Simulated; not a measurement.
## 2H-MoS2 on NbC(111): work function and capacitance

How does 2H-MoS2 on NbC(111) act as a gate dielectric or work-function layer?

Program: an electronic-structure code. Level of theory: plane-wave DFT, PBEsol, built-in PAW. Results are calculated unless marked as measured.

**1. Starting point**

The cell holds 7 atoms: 4 Nb and 3 C. Cell: a = 3.180 Å, b = 3.180 Å, c = 25.705 Å, α = 90.0°, β = 90.0°, γ = 120.0°. Vacuum lies along c.

**2. The bare metal**

The metal alone, strained to the film's lattice, gives the work function from which the change is counted. The dipole correction removes the false field that a one-sided slab makes across the periodic vacuum, so each face gets a flat vacuum level of its own.

Input file input.yaml:

```yaml
crystal:
  lattice:
    - [3.18, 0.0, 0.0]
    - [-1.59, 2.753960784, 0.0]
    - [0.0, 0.0, 25.7047841162]
  atoms:
    - { symbol: Nb, position: [0.66666667, 0.33333333, 0.3501293751] }
    - { symbol: C, position: [0.0, 0.0, 0.4000862501] }
    - { symbol: Nb, position: [0.33333333, 0.66666667, 0.450043125] }
    - { symbol: C, position: [0.66666667, 0.33333333, 0.5] }
    - { symbol: Nb, position: [0.0, 0.0, 0.549956875] }
    - { symbol: C, position: [0.33333333, 0.66666667, 0.5999137499] }
    - { symbol: Nb, position: [0.66666667, 0.33333333, 0.6498706249] }
kpoints:
  mp_grid: { grid: [12, 12, 1] }
hamiltonian:
  xc: pbesol
scf:
  occupations: { method: fermi_dirac, width: 0.1 }
  convergence: { dr2_threshold: 1.0e-09 }
efield:
  axis: 3
  dipole_correction: true
  ramp_position: 0.97
  ramp_width: 0.06
relax:
  f_tol: 0.01
  max_steps: 90
  constraints: [{ sites: [0, 1, 2] }]
output:
  write_potential: true
  write_density: true
  volumetric_format: npy
```

The run is started by

```sh
$ dft run input.yaml --threads 4 --pin off --max-ram 12288MiB --backend cpu --events-out ev --progress --plain --runs-dir out
```

Numbers of over 12 decimals in the logs are rounded to 6 here.

The log of the run:

```text
Engine: dft, aarch64-unknown-linux-gnu
Pseudopotentials: kind: paw
Pseudopotential: Nb, paw, valence charge 13, recommended cutoff 420 eV (normal), Nb.paw
Pseudopotential: C, paw, valence charge 4, recommended cutoff 420 eV (normal), C.paw
Functional definition: PBEsol
  exchange = pbesol_x
  correlation = pbesol_c
Crystal: 7 atoms, lattice volume = 225.112 Å³
Basis set: ecut = 420 eV, 4405 PW (Γ), exchange–correlation on 48×48×360 points (8 copies of the dense FFT grid, shifted against one another)
Bands: 39, of which v1, the nominal top of the filled ones, is band 32 counted from 1 (31 counted from 0)
Symmetry: 6 space group operations
k-points: 19 of 144 (time reversal used)
Non-local potential: Nb, projectors of the file, l = 0: 3, l = 1: 2, l = 2: 2, l = 3: 1
Non-local potential: C, projectors of the file, l = 0: 2, l = 1: 2, l = 2: 1
PAW form: soft (Blöchl's): semilocal exchange-correlation on the pseudo side does not see the compensation charge
PAW frozen core: Nb, regenerated for the run's functional, and the local potential with it (the file was generated under x = pbe(κ = 0.804, μ = 0.219515), c = pbe(β = 0.066725))
PAW frozen core: C, regenerated for the run's functional, and the local potential with it (the file was generated under x = pbe(κ = 0.804, μ = 0.219515), c = pbe(β = 0.066725))
PAW one-centre angular grid: Nb, 590 points (default); XC on 64 Gauss nodes
PAW one-centre angular grid: C, 110 points (default); XC on 64 Gauss nodes
Initial density: superposition of atomic densities (neutral atoms: chi_scale 0, normalization atom), corrected by the library's trained network
Initial wavefunctions: pseudopotential atomic-orbital guess
Functional: x = pbesol(κ = 0.804, μ = 0.123457), c = pbesol(β = 0.046)
SCF iter   1: F=—  HF=-18723.252046 eV  |F-HF|=—  |Δ(HF+E_count)|=         —  Δρ=5.93e-3  dr2=3.28e-1  ethr=1.77e-3  p=0.000 e·Å  D=7.17e-14 V/Å  ΔV_dip=-0.00 eV  dr2_dipole=2.59e-8  V_vac-E_F(+/−)=4.77/4.77 eV  ⟨swp⟩=7.2  Hψ=3497  notcnv=0
efield: sawtooth ramp at fractional position 0.9700 (set: `efield.ramp_position`, or a place that a band, a saddle search or an elastic batch's reference lends), width 0.0600; the density the first Hamiltonian is built on has a dipole p = 0.000 e·Å; the dipole correction subtracts the counter field D = 7.17e-14 V/Å, which shifts the + side's vacuum level by -0.00 eV against the − side's; the planar-averaged density in the ramp window peaks in size at 2.1e-5 e/Å³
preconditioner: auto → LDOS  [metal: Δε(μ)=0.060 eV  Ē_g=6.294 eV  σ=0.100 eV  W_gap=0.15  n_scr=18 (ndim 8)  ℏωp=14.0 eV  f_vac=0.539  D(μ)=3.51/eV (n_scr^D=12)  β→1.0]
SCF iter   2: F=—  HF=-18723.254939 eV  |F-HF|=—  |Δ(HF+E_count)|=   2.89e-3  Δρ=5.96e-3  dr2=5.38e-1  ethr=5.12e-4  p=0.000 e·Å  D=1.19e-5 V/Å  ΔV_dip=-0.00 eV  dr2_dipole=6.09e-8  V_vac-E_F(+/−)=4.65/4.65 eV  ⟨swp⟩=2.1  Hψ=1332  notcnv=0
SCF iter   3: F=—  HF=-18723.220482 eV  |F-HF|=—  |Δ(HF+E_count)|=   3.45e-2  Δρ=1.42e-3  dr2=1.19e-2  ethr=5.12e-4  p=0.000 e·Å  D=7.63e-6 V/Å  ΔV_dip=-0.00 eV  dr2_dipole=8.24e-10  V_vac-E_F(+/−)=4.68/4.68 eV  ⟨swp⟩=2.1  Hψ=1168  notcnv=0
SCF iter   4: F=—  HF=-18723.219196 eV  |F-HF|=—  |Δ(HF+E_count)|=   1.29e-3  Δρ=7.32e-4  dr2=2.43e-3  ethr=1.86e-5  p=0.000 e·Å  D=3.54e-6 V/Å  ΔV_dip=-0.00 eV  dr2_dipole=5.89e-9  V_vac-E_F(+/−)=4.64/4.64 eV  ⟨swp⟩=2.9  Hψ=1285  notcnv=0
SCF iter   5: F=—  HF=-18723.218790 eV  |F-HF|=—  |Δ(HF+E_count)|=   4.05e-4  Δρ=1.67e-4  dr2=2.25e-4  ethr=3.80e-6  p=0.000 e·Å  D=2.30e-6 V/Å  ΔV_dip=-0.00 eV  dr2_dipole=5.09e-9  V_vac-E_F(+/−)=4.62/4.62 eV  ⟨swp⟩=2.2  Hψ=1057  notcnv=0
SCF iter   6: F=—  HF=-18723.218797 eV  |F-HF|=—  |Δ(HF+E_count)|=   6.82e-6  Δρ=9.94e-5  dr2=4.32e-5  ethr=3.51e-7  p=0.000 e·Å  D=1.59e-6 V/Å  ΔV_dip=-0.00 eV  dr2_dipole=1.05e-10  V_vac-E_F(+/−)=4.59/4.59 eV  ⟨swp⟩=2.5  Hψ=1181  notcnv=0
SCF iter   7: F=—  HF=-18723.218793 eV  |F-HF|=—  |Δ(HF+E_count)|=   3.70e-6  Δρ=4.08e-5  dr2=8.19e-6  ethr=6.76e-8  p=0.000 e·Å  D=1.01e-6 V/Å  ΔV_dip=-0.00 eV  dr2_dipole=8.52e-11  V_vac-E_F(+/−)=4.59/4.59 eV  ⟨swp⟩=2.6  Hψ=1292  notcnv=0
SCF iter   8: F=—  HF=-18723.218799 eV  |F-HF|=—  |Δ(HF+E_count)|=   6.00e-6  Δρ=1.38e-5  dr2=7.31e-7  ethr=1.28e-8  p=0.000 e·Å  D=5.38e-7 V/Å  ΔV_dip=-0.00 eV  dr2_dipole=1.24e-11  V_vac-E_F(+/−)=4.58/4.58 eV  ⟨swp⟩=2.1  Hψ=1045  notcnv=0
SCF iter   9: F=—  HF=-18723.218631 eV  |F-HF|=—  |Δ(HF+E_count)|=   1.68e-4  Δρ=5.89e-6  dr2=8.97e-8  ethr=1.14e-9  p=0.000 e·Å  D=2.51e-7 V/Å  ΔV_dip=-0.00 eV  dr2_dipole=1.26e-12  V_vac-E_F(+/−)=4.58/4.58 eV  ⟨swp⟩=2.9  Hψ=1261  notcnv=0
SCF iter  10: F=—  HF=-18723.218631 eV  |F-HF|=—  |Δ(HF+E_count)|=   1.51e-7  Δρ=1.66e-6  dr2=7.37e-9  ethr=1.40e-10  p=0.000 e·Å  D=9.28e-8 V/Å  ΔV_dip=-0.00 eV  dr2_dipole=2.69e-13  V_vac-E_F(+/−)=4.58/4.58 eV  ⟨swp⟩=2.6  Hψ=1240  notcnv=0
SCF iter  11: F=-18723.218631 eV  HF=-18723.218631 eV  |F-HF|=3.59e-9  |Δ(HF+E_count)|=   2.38e-8  Δρ=3.45e-7  dr2=2.90e-10  ethr=1.56e-12  p=0.000 e·Å  D=3.05e-8 V/Å  ΔV_dip=-0.00 eV  dr2_dipole=5.99e-14  V_vac-E_F(+/−)=4.58/4.58 eV  ⟨swp⟩=7.3  Hψ=5531  notcnv=0
SCF 1 converged in 11 iterations: F = -18723.218631 eV  dr2 = 2.90e-10
  greatest PAW one-centre occupation: 0.998 electrons in one spin orbital (limit 2), on the Nb atom at site 2 (counted from 0), in its partial waves of l = 0
relax step   1: F+E_penalty+E_count = -18723.21863127 eV  Δ(F+E_penalty+E_count) = +0.000e0 eV  max|allowed force component| = 2.413e0 eV/Å  Δτ_max = 0.0000 Å  (11 SCF iters, accepted)
Initial density: handed on by an earlier stage of this run
Initial wavefunctions: those handed on with the density
iter 1 solved again at ethr=2.74e-3 eV; its pass at ethr=3.10e-3 eV (dr2=1.76e0 eV) is discarded
SCF iter   1: F=—  HF=-18723.514565 eV  |F-HF|=—  |Δ(HF+E_count)|=         —  Δρ=1.25e-2  dr2=1.81e0  ethr=2.74e-3  p=0.000 e·Å  D=6.64e-8 V/Å  ΔV_dip=-0.00 eV  dr2_dipole=1.58e-1  V_vac-E_F(+/−)=4.69/4.69 eV  ⟨swp⟩=1.1  Hψ=2909  notcnv=0
efield: sawtooth ramp at fractional position 0.9700 (set: `efield.ramp_position`, or a place that a band, a saddle search or an elastic batch's reference lends), width 0.0600; the density the first Hamiltonian is built on has a dipole p = 0.000 e·Å; the dipole correction subtracts the counter field D = 6.64e-8 V/Å, which shifts the + side's vacuum level by -0.00 eV against the − side's; the planar-averaged density in the ramp window peaks in size at 4.1e-7 e/Å³
[...]
SCF iter   9: F=—  HF=-18723.455819 eV  |F-HF|=—  |Δ(HF+E_count)|=   1.17e-7  Δρ=2.00e-6  dr2=3.87e-8  ethr=3.35e-10  p=0.005 e·Å  D=4.03e-3 V/Å  ΔV_dip=-0.10 eV  dr2_dipole=1.55e-8  V_vac-E_F(+/−)=4.46/4.57 eV  ⟨swp⟩=2.1  Hψ=1017  notcnv=0
SCF iter  10: F=—  HF=-18723.455819 eV  |F-HF|=—  |Δ(HF+E_count)|=   1.93e-8  Δρ=9.04e-7  dr2=4.46e-9  ethr=6.05e-11  p=0.005 e·Å  D=4.04e-3 V/Å  ΔV_dip=-0.10 eV  dr2_dipole=8.87e-10  V_vac-E_F(+/−)=4.46/4.57 eV  ⟨swp⟩=2.4  Hψ=1081  notcnv=0
SCF iter  11: F=—  HF=-18723.455819 eV  |F-HF|=—  |Δ(HF+E_count)|=   1.91e-9  Δρ=5.88e-7  dr2=1.93e-9  ethr=1.56e-12  p=0.005 e·Å  D=4.04e-3 V/Å  ΔV_dip=-0.10 eV  dr2_dipole=4.61e-11  V_vac-E_F(+/−)=4.46/4.57 eV  ⟨swp⟩=9.9  Hψ=5162  notcnv=0
SCF iter  12: F=-18723.455819 eV  HF=-18723.455819 eV  |F-HF|=1.53e-10  |Δ(HF+E_count)|=  1.53e-10  Δρ=2.18e-7  dr2=4.93e-10  ethr=1.56e-12  p=0.005 e·Å  D=4.04e-3 V/Å  ΔV_dip=-0.10 eV  dr2_dipole=1.54e-11  V_vac-E_F(+/−)=4.46/4.57 eV  ⟨swp⟩=8.4  Hψ=4462  notcnv=0
SCF 3 converged in 12 iterations: F = -18723.455819 eV  dr2 = 4.93e-10
relax step   3: F+E_penalty+E_count = -18723.45581897 eV  Δ(F+E_penalty+E_count) = -7.786e-2 eV  max|allowed force component| = 3.827e-1 eV/Å  Δτ_max = 0.0592 Å  (12 SCF iters, accepted)
[...]
relax step   4: F+E_penalty+E_count = -18723.46165010 eV  Δ(F+E_penalty+E_count) = -5.831e-3 eV  max|allowed force component| = 9.197e-2 eV/Å  Δτ_max = 0.0272 Å  (10 SCF iters, accepted)
[...]
relax step   5: F+E_penalty+E_count = -18723.46196403 eV  Δ(F+E_penalty+E_count) = -3.139e-4 eV  max|allowed force component| = 1.834e-2 eV/Å  Δτ_max = 0.0063 Å  (8 SCF iters, accepted)
SCF iter   1: F=—  HF=-18723.462144 eV  |F-HF|=—  |Δ(HF+E_count)|=         —  Δρ=4.88e-5  dr2=1.86e-5  ethr=3.05e-7  p=0.006 e·Å  D=4.73e-3 V/Å  ΔV_dip=-0.12 eV  dr2_dipole=1.53e-7  V_vac-E_F(+/−)=4.46/4.58 eV  ⟨swp⟩=2.0  Hψ=1202  notcnv=0
efield: sawtooth ramp at fractional position 0.9700 (set: `efield.ramp_position`, or a place that a band, a saddle search or an elastic batch's reference lends), width 0.0600; the density the first Hamiltonian is built on has a dipole p = 0.006 e·Å; the dipole correction subtracts the counter field D = 4.73e-3 V/Å, which shifts the + side's vacuum level by -0.12 eV against the − side's; the planar-averaged density in the ramp window peaks in size at 8.3e-7 e/Å³
preconditioner: auto → LDOS  [metal: Δε(μ)=0.039 eV  Ē_g=6.359 eV  σ=0.100 eV  W_gap=0.10  n_scr=18 (ndim 8)  ℏωp=14.0 eV  f_vac=0.546  D(μ)=3.53/eV (n_scr^D=12)  β→1.0]
SCF iter   2: F=—  HF=-18723.462149 eV  |F-HF|=—  |Δ(HF+E_count)|=   5.03e-6  Δρ=4.34e-5  dr2=2.07e-5  ethr=2.90e-8  p=0.006 e·Å  D=4.73e-3 V/Å  ΔV_dip=-0.12 eV  dr2_dipole=5.02e-8  V_vac-E_F(+/−)=4.46/4.58 eV  ⟨swp⟩=2.2  Hψ=1182  notcnv=0
SCF iter   3: F=—  HF=-18723.462148 eV  |F-HF|=—  |Δ(HF+E_count)|=   1.22e-6  Δρ=1.11e-5  dr2=1.02e-6  ethr=2.90e-8  p=0.006 e·Å  D=4.73e-3 V/Å  ΔV_dip=-0.12 eV  dr2_dipole=1.42e-7  V_vac-E_F(+/−)=4.46/4.58 eV  ⟨swp⟩=2.1  Hψ=1010  notcnv=0
SCF iter   4: F=—  HF=-18723.461974 eV  |F-HF|=—  |Δ(HF+E_count)|=   1.74e-4  Δρ=2.09e-6  dr2=1.49e-8  ethr=1.59e-9  p=0.006 e·Å  D=4.73e-3 V/Å  ΔV_dip=-0.12 eV  dr2_dipole=2.96e-10  V_vac-E_F(+/−)=4.46/4.58 eV  ⟨swp⟩=3.0  Hψ=1210  notcnv=0
SCF iter   5: F=—  HF=-18723.461974 eV  |F-HF|=—  |Δ(HF+E_count)|=   2.42e-9  Δρ=1.12e-6  dr2=6.87e-9  ethr=2.32e-11  p=0.006 e·Å  D=4.73e-3 V/Å  ΔV_dip=-0.12 eV  dr2_dipole=1.02e-11  V_vac-E_F(+/−)=4.46/4.58 eV  ⟨swp⟩=3.4  Hψ=1576  notcnv=0
SCF iter   6: F=-18723.461974 eV  HF=-18723.461974 eV  |F-HF|=1.82e-10  |Δ(HF+E_count)|=  3.97e-10  Δρ=2.07e-7  dr2=1.42e-10  ethr=1.56e-12  p=0.006 e·Å  D=4.73e-3 V/Å  ΔV_dip=-0.12 eV  dr2_dipole=3.00e-12  V_vac-E_F(+/−)=4.46/4.58 eV  ⟨swp⟩=7.6  Hψ=5125  notcnv=0
SCF 6 converged in 6 iterations: F = -18723.461974 eV  dr2 = 1.42e-10
relax step   6: F+E_penalty+E_count = -18723.46197398 eV  Δ(F+E_penalty+E_count) = -9.951e-6 eV  max|allowed force component| = 3.964e-4 eV/Å  Δτ_max = 0.0009 Å  (6 SCF iters, accepted)
NSCF: frozen V_eff on 19 k-points
the band table was solved once a step of the walk had ended and its energy, with any forces and stress, was formed, with the checks that follow a solve (3280 applications of the Hamiltonian). They found nothing against the state; the energy, forces and stress were not computed again (output.eigenvalues in the input reference)
WARN: The output density's exchange-correlation potential varies sharply where the density is thin. Do not read a vacuum level from v_tot or v_xc, or from such a field of the output density. On a cell that repeats whose density bears no net charge and no dipole along the vacuum's axis use v_es (v_loc + v_h of the components); under efield.dipole_correction with no amplitude use v_es + v_field, which holds any externa [...]
SCF converged after 6 iterations
Free energy (F): -18723.461974 eV
Harris-Foulkes:  -18723.461974 eV  (|F-HF|=1.82e-10)
Internal energy: -18723.345471 eV  (E = F + TS)
E sigma→0 (E₀):  -18723.403722 eV
Entropy (-TS):   -0.116503 eV (-16.643 meV/atom)
Fermi energy:    4.244237 eV
Dipole field:    D = 0.004731 V/Å  (p = 0.005886 e·Å, saw-weighted, corrected)
Work function:   Φ+ = 4.4563 eV   Φ− = 4.5779 eV
Levels:          The Fermi level and band energies are counted from a zero that moves with the ramp; work functions are not
--- Per-component energies (eV) ---
  E_band       = -1074.695172
  E_kinetic    = 1836.047188
  E_local      = -74920.550182  (includes V_loc(G=0)·N_el)
  E_nonlocal   = 559.559205
  E_hartree    = 36463.252595
  E_xc         = -839.714569
  E_vxc        = -1026.285307  (∫ρ·V_xc dr)
  E_paw        = -12353.054573  (= ΣΔE_a)
  E_vpaw       = -449.978771  (= ΣTr[D̂ρ^β])
  E_aug_tail   = 0.000048  (compensation charges beyond the density's cutoff)
  E_efield     = 0.000014  (sawtooth field / dipole correction)
  E_vefield    = 0.005468  (∫n·V_field dr)
  E_ewald      = 30530.296665
  E_core_change = 0.818137  (= ΣΔE_core)
  E_smearing   = -0.116503  (= −TS)
  E_closure    = -0.000000  (closes the sum)
  Σ components = -18723.461974   (vs F -18723.461974, Δ=0.00e0)
--- Forces (eV/Å), atoms counted from 1 ---
  atom   1  Nb     0.00000000    -0.00000000     2.23778251
  atom   2  C     -0.00000000     0.00000000    -1.36990437
  atom   3  Nb    -0.00000000     0.00000000    -0.86835332
  atom   4  C      0.00000000    -0.00000000     0.00008612
  atom   5  Nb     0.00000000    -0.00000000     0.00039637
  atom   6  C      0.00000000    -0.00000000    -0.00013872
  atom   7  Nb     0.00000000     0.00000000     0.00012947
  max |Σ_I F_I| component: 1.95e-6 eV/Å
--- Band table (eV; the first three rows and the last of 19) ---
  k-point 0: bands = [... 28 lower, 3.1673, 3.3314, 3.3314, 3.7053, 3.8110, 4.4081, 4.4081, 4.9772, ... 3 higher]
  k-point 1: bands = [... 28 lower, 2.9907, 3.3078, 3.5169, 3.7037, 3.8418, 4.3232, 4.4183, 4.7782, ... 3 higher]
  k-point 2: bands = [... 28 lower, 2.3963, 3.3199, 3.4744, 3.8325, 4.0060, 4.3922, 4.6799, 4.8983, ... 3 higher]
  k-point 18: bands = [... 28 lower, 3.3764, 3.5944, 3.8445, 3.8495, 5.1094, 5.8071, 5.9263, 5.9343, ... 3 higher]
--- Relaxed structure (6 steps of the walk, 6 accepted, 0 SCFs on fresh bases) ---
  F+E_penalty+E_count = -18723.46197398 eV   max|allowed force component| = 3.964e-4 eV/Å
  atoms:
    - { symbol: Nb, position: [0.666667, 0.333333, 0.350129] }
    - { symbol: C, position: [5.2112509285377527e-17, 5.286776313154905e-17, 0.400086] }
    - { symbol: Nb, position: [0.333333, 0.666667, 0.450043] }
    - { symbol: C, position: [0.666667, 0.333333, 0.500330] }
    - { symbol: Nb, position: [5.3079402730504837e-17, 5.286776313154772e-17, 0.551034] }
    - { symbol: C, position: [0.333333, 0.666667, 0.602196] }
    - { symbol: Nb, position: [0.666667, 0.333333, 0.644549] }
```

The job ended after 30 s (4 threads of Arm Neoverse V1, shared host; peak memory 0.56 GiB).

Relaxation path:

```csv
step,energy less that of the first step (eV),largest force component (eV/Å)
1,0.0000,2.4126
2,-0.1593,1.6009
3,-0.2372,0.3827
4,-0.2430,0.0920
5,-0.2433,0.0183
6,-0.2433,0.0004
```

Forces are held to the 6 operations that the run works with; a distortion that breaks them can't arise in this run.

The atoms that moved most (Å):

```csv
atom,dx,dy,dz,length
Nb7,0.000,0.000,-0.137,0.137
C6,0.000,0.000,0.059,0.059
Nb5,0.000,0.000,0.028,0.028
C4,0.000,0.000,0.008,0.008
```

This step gave:

| Property | Result |
| --- | --- |
| energy at zero smearing | -18723.4037 eV |
| work function, upper face | 4.456 eV |
| work function, lower face | 4.578 eV |
| dipole along the normal | 0.005886 e·Å |
| step between the vacuum levels | -0.1216 eV |

Running mean over 2.568 and then 6.263 Å of the planar mean; the ramp of the sawtooth is left out. The electron's electrostatic potential energy less the Fermi level by z:

z (Å), electron's electrostatic potential energy less the Fermi level (eV) and a bar from the least value:
```
      3.0        4.5 ##############################
      3.5        4.5 ##############################
      4.0        4.4 ##############################
      4.5        4.1 #############################
      5.0        3.4 ############################
      5.5        2.4 ##########################
      6.0        1.3 ########################
      6.5        0.0 ######################
      7.0       -1.3 ####################
      7.5       -2.7 #################
      8.0       -4.0 ###############
      8.5       -5.3 #############
      9.0       -6.7 ##########
      9.5       -8.0 ########
     10.0       -9.3 ######
     10.5      -10.4 ####
     11.0      -11.2 ##
     11.5      -11.8 #
     12.0      -12.1 #
     12.5      -12.4 
     13.0      -12.4 
     13.5      -12.4 
     14.0      -12.2 
     14.5      -11.7 #
     15.0      -10.9 ###
     15.5       -9.8 #####
     16.0       -8.6 #######
     16.5       -7.3 #########
     17.0       -6.0 ###########
     17.5       -4.6 ##############
     18.0       -3.3 ################
     18.5       -1.8 ###################
     19.0       -0.4 #####################
     19.5        0.9 ########################
     20.0        2.1 ##########################
     20.5        3.1 ############################
     21.0        3.9 #############################
     21.5        4.2 #############################
     22.0        4.4 ##############################
     22.5        4.4 ##############################
```

The relaxation took 6 steps and lowered the energy by 0.24 eV; the largest force on the free atoms ends at 4.0e-4 eV/Å.

The work function of the upper face is 4.46 eV.

(Part 1 of 5 ends here.)

[Logs are printed without paths, hosts, clocks, repeated set-up lines and the standing remarks that a program may print on its own settings, such as how far it seeks lower states.]

[Hosts, paths, dates, database ids (printed as entryN), source tags and the programs' standing remarks are cut or masked in the printed files.]

[Maps of the electrostatic potential energy from the program leave out the sawtooth potential of an applied field or a dipole correction, so their vacuum need not be flat; planar profiles and work functions include it.]
